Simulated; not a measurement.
# Cs and OH on Nb(110), hollow start, 2x2 cell: work function, bands and core levels, part 3 of 3

Aim: how the adsorbate changes the work function, the valence spectrum and the core levels in Cs and OH on Nb(110), hollow start, 2x2 cell. Spin–orbit coupling is left out of the bands throughout.

DFT, PBE, plane-wave PAW, default files, scalar-relativistic.

So far, work function, upper face (eV): step 2 (the clean face) 4.48; step 3 (relaxation) 1.92; step 4 (bands by layer) 1.93.

## 5. Core holes

XPS shifts tell sites apart. Each chosen atom gets a core hole in a self-consistent pass of its own.

Input file input.yaml:

```yaml
crystal:
  lattice:
    - [6.62, 0.0, 0.0]
    - [3.31, 4.6810468915, 0.0]
    - [0.0, 0.0, 24.6715703372]
  atoms:
    - { symbol: Cs_h, position: [0.0756881533, -0.1566764121, 0.7310367088] }
    - { symbol: H, position: [0.6946228187, 0.6089740009, 0.6821361454] }
    - { symbol: O_h, position: [0.6926140868, 0.6143718097, 0.6426758965] }
    - { symbol: Nb_h, position: [0.0064647119, -0.0133241881, 0.5818439174] }
    - { symbol: Nb, position: [0.4941916481, 0.0113192114, 0.5875576253] }
    - { symbol: Nb_h, position: [0.0066072298, 0.4994446959, 0.5879975606] }
    - { symbol: Nb, position: [0.4935714073, 0.4994967053, 0.5880098051] }
    - { symbol: Nb, position: [0.7495100357, 0.5008026253, 0.4946887228] }
    - { symbol: Nb, position: [0.2507045908, 0.4984842165, 0.4924747698] }
    - { symbol: Nb, position: [0.7491725642, 2.7161e-05, 0.4938259482] }
    - { symbol: Nb, position: [0.2506203985, 0.0001083558, 0.4938262007] }
    - { symbol: Nb_h, position: [0.0, 0.0, 0.398860847] }
    - { symbol: Nb, position: [0.5, 0.0, 0.398860847] }
    - { symbol: Nb, position: [0.0, 0.5, 0.398860847] }
    - { symbol: Nb, position: [0.5, 0.5, 0.398860847] }
    - { symbol: Nb, position: [0.75, 0.5, 0.303993621] }
    - { symbol: Nb, position: [0.25, 0.5, 0.303993621] }
    - { symbol: Nb, position: [0.75, 0.0, 0.303993621] }
    - { symbol: Nb, position: [0.25, 0.0, 0.303993621] }
kpoints:
  mp_grid: { grid: [8, 8, 1] }
scf:
  occupations: { method: fermi_dirac, width: 0.05 }
  n_extra_bands: 15
hamiltonian:
  xc: pbe
  pseudopotentials: { kind: paw }
output:
  forces: true
  write_potential: true
  volumetric_format: []
  core_levels:
    shells: { Cs_h: "3d", O_h: "1s", Nb_h: "3d" }
    counted_from: fermi_level
    add_spin: always
efield:
  axis: 3
  dipole_correction: true
```

Command:

```sh
$ dft run input.yaml --threads 8 --pin off --max-ram 20480MiB --backend cpu --events-out ev --progress --plain --runs-dir out
```

It took 9.9 min on 8 threads of AMD EPYC 9B45 (Zen 5), shared host; peak memory 6.8 GiB.

Each level is the free energy with the hole less that without it. The electron goes to the Fermi level, so the difference is a binding energy from E_F. The hole's nearest image is 5.7 Å away.

```
atom     region  shell  level (eV)  shift (eV)     j lines (eV)  doubts
 Cs1  adsorbate     3d      725.72           -  734.05 / 720.16       -
  O3  adsorbate     1s      531.20           -                -       -
 Nb4    layer 1     3d      201.48       +0.07  203.14 / 200.38       -
 Nb6    layer 1     3d      201.75       +0.34  203.41 / 200.65       -
Nb12    layer 3     3d      201.41       +0.00  203.07 / 200.31       -
```

Levels of p, d and f shells are means over their two j lines, weighted by degeneracy; the splitting comes from the atom's own solve. Shifts count from the last listed atom of each element.

The Nb 3d lines of the listed atoms alone (other atoms of the cell aren't counted), as Gaussians 0.5 eV wide, no depth weighting. The intensity by Nb 3d level; read off at these points:

```
Nb 3d level (eV)  intensity (%)
         199.250         2.0e-4
         199.500         0.0371
         199.750           1.82
         200.000           23.2
         200.250           81.3
         200.418          100.0
         200.500           95.2
         200.750           50.9
         201.000           11.5
         201.250          0.785
         201.500         0.0141
         201.750              0
         202.000              0
         202.250         0.0205
         202.500           1.06
         202.750           14.3
         203.000           52.7
         203.175           66.7
         203.250           64.2
         203.500           35.4
         203.750           8.34
         204.000          0.602
         204.250         0.0113
         204.500              0
```

## 6. Other settings

This step: DFT, PBE, plane-wave PAW, default files, scalar-relativistic; changed: scf.occupations.method = "gaussian", scf.occupations.width = 0.005, crystal.symmetry = {"detect": false}.

Some settings are changed to see whether the read-outs move.

Input file input.yaml:

```yaml
crystal:
  lattice:
    - [6.62, 0.0, 0.0]
    - [3.31, 4.6810468915, 0.0]
    - [0.0, 0.0, 24.6715703372]
  atoms:
    - { symbol: Cs, position: [0.0756881533, -0.1566764121, 0.7310367088] }
    - { symbol: H, position: [0.6946228187, 0.6089740009, 0.6821361454] }
    - { symbol: O, position: [0.6926140868, 0.6143718097, 0.6426758965] }
    - { symbol: Nb, position: [0.0064647119, -0.0133241881, 0.5818439174] }
    - { symbol: Nb, position: [0.4941916481, 0.0113192114, 0.5875576253] }
    - { symbol: Nb, position: [0.0066072298, 0.4994446959, 0.5879975606] }
    - { symbol: Nb, position: [0.4935714073, 0.4994967053, 0.5880098051] }
    - { symbol: Nb, position: [0.7495100357, 0.5008026253, 0.4946887228] }
    - { symbol: Nb, position: [0.2507045908, 0.4984842165, 0.4924747698] }
    - { symbol: Nb, position: [0.7491725642, 2.7161e-05, 0.4938259482] }
    - { symbol: Nb, position: [0.2506203985, 0.0001083558, 0.4938262007] }
    - { symbol: Nb, position: [0.0, 0.0, 0.398860847] }
    - { symbol: Nb, position: [0.5, 0.0, 0.398860847] }
    - { symbol: Nb, position: [0.0, 0.5, 0.398860847] }
    - { symbol: Nb, position: [0.5, 0.5, 0.398860847] }
    - { symbol: Nb, position: [0.75, 0.5, 0.303993621] }
    - { symbol: Nb, position: [0.25, 0.5, 0.303993621] }
    - { symbol: Nb, position: [0.75, 0.0, 0.303993621] }
    - { symbol: Nb, position: [0.25, 0.0, 0.303993621] }
  symmetry: { detect: false }
kpoints:
  mp_grid: { grid: [8, 8, 1] }
scf:
  occupations: { method: gaussian, width: 0.005 }
  n_extra_bands: 23
hamiltonian:
  xc: pbe
  pseudopotentials: { kind: paw }
output:
  forces: true
  write_potential: true
  volumetric_format: []
  dos:
    projected:
      site_lists:
        adsorbate: [0, 1, 2]
        layer_1: [3, 4, 5, 6]
        layer_2: [7, 8, 9, 10]
        layer_3: [11, 12, 13, 14]
        other_layers: [15, 16, 17, 18]
    de: 0.05
    e_range: [-30, 12]
    method: { smearing: { sigma: 0.15, scheme: gaussian } }
efield:
  axis: 3
  dipole_correction: true
```

Run time: 28 s. Hardware: 8 threads; peak memory 5.2 GiB; 3.5 min of CPU time.

Numbers from this step:

| Property | Result |
| --- | --- |
| free energy | -79084.8126 eV |
| energy at zero smearing | -79084.8123 eV |
| smearing term TS | 5.29e-4 eV |
| Fermi energy | 5.736 eV |
| DOS at the Fermi level | 22.91 states/eV/cell |
| work function, upper face | 1.974 eV |
| work function, lower face | 4.525 eV |

Side by side:

```
                               quantity  this run  base run  difference
         work function, upper face (eV)     1.974    1.9335      0.0405
         work function, lower face (eV)    4.5248    4.5337    -0.00890
DOS at the Fermi level (states/eV/cell)    22.915    22.891      0.0236
```

The two runs differ clearly in the work function, upper face: 1.97 eV against 1.93 eV.

The work function move by 0.04 eV at most against the base run, so this change doesn't matter for them.

## 7. Summary of results

| Quantity | Value |
| --- | --- |
| work function | 1.93 eV (other face 4.53 eV) |
| change from the clean face | -2.55 eV |
| Nb 4d centre of the filled part above −10 eV, from the plotted curve, layer 1 | -1.70 eV |
| Nb 4d centre of the filled part above −10 eV, from the plotted curve, layer 3 | -1.69 eV |
| Nb core shifts among the listed atoms, from the last listed one | +0.00 to +0.34 eV |

The Fermi level of Cs and OH on Nb(110), hollow start, 2x2 cell lies 1.93 eV (other face 4.53 eV) below the vacuum, a change of -2.55 eV from the clean face. The sign fits the charge transfer: Cs is less electronegative than the metal and gives charge to it, a dipole that lowers the barrier. Only the strongest levels a point were stored, too few to count surface states. After relaxation O3 stands 1.39 Å above the top layer, bonded to 3 Nb atoms at 2.23 to 2.30 Å. The bare lower face differs from the lower face of the clean 1×1 slab by 0.00 eV, a measure of the error from mesh and slab. Core shifts: Nb +0.00 to +0.34 eV. Among the sites run, the most bound Nb 3d level is that of Nb6 (layer 1), bonded to 10 Nb and 1 O; the least bound, 0.34 eV shallower, that of Nb12 (layer 3), bonded to 14 Nb. At 21.2 eV the valence spectrum has its highest listed peaks within 10.8 eV at 1.2 eV (Nb 4d), 2.4 eV (Nb 4d) and 10.4 eV (Cs 5p). At 1486.7 eV the valence spectrum has its highest listed peaks within 13 eV at 1.2 eV (Nb 4d), 2.4 eV (Nb 4d) and 10.4 eV (Cs 5p). The shell named is the one with most of the intensity, cross sections included, not always the one with most states there. In the main run, from 1486.7 eV towards hard X-rays the Cs 5s share grows by 11 points, as its cross section falls more slowly with photon energy than those of the shells it gains on. The run has no spin polarisation and ends without a clear gap; magnetic or distorted states weren't searched for. The window's lower edge cuts through the Nb 4p line, so its counts, centres and shares of the area are artefacts of the cut. Spin–orbit coupling is left out, which matters for the heavy atoms here. The slab's own atoms span 7.0 Å, so bulk bands appear as a few quantum-well levels, and states of the two faces can mix. The program warns of density or levels in the vacuum in some of these runs, so vacuum levels and energy differences can be a little off.

[Logs are printed without paths, hosts, clocks, repeated set-up lines and the standing remarks that a program may print on its own settings, such as how far it seeks lower states.]

[Hosts, paths, dates, database ids (printed as entryN), source tags and the programs' standing remarks are cut or masked in the printed files.]

[Maps of the electrostatic potential energy from the program leave out the sawtooth potential of an applied field or a dipole correction, so their vacuum need not be flat; work functions include it.]
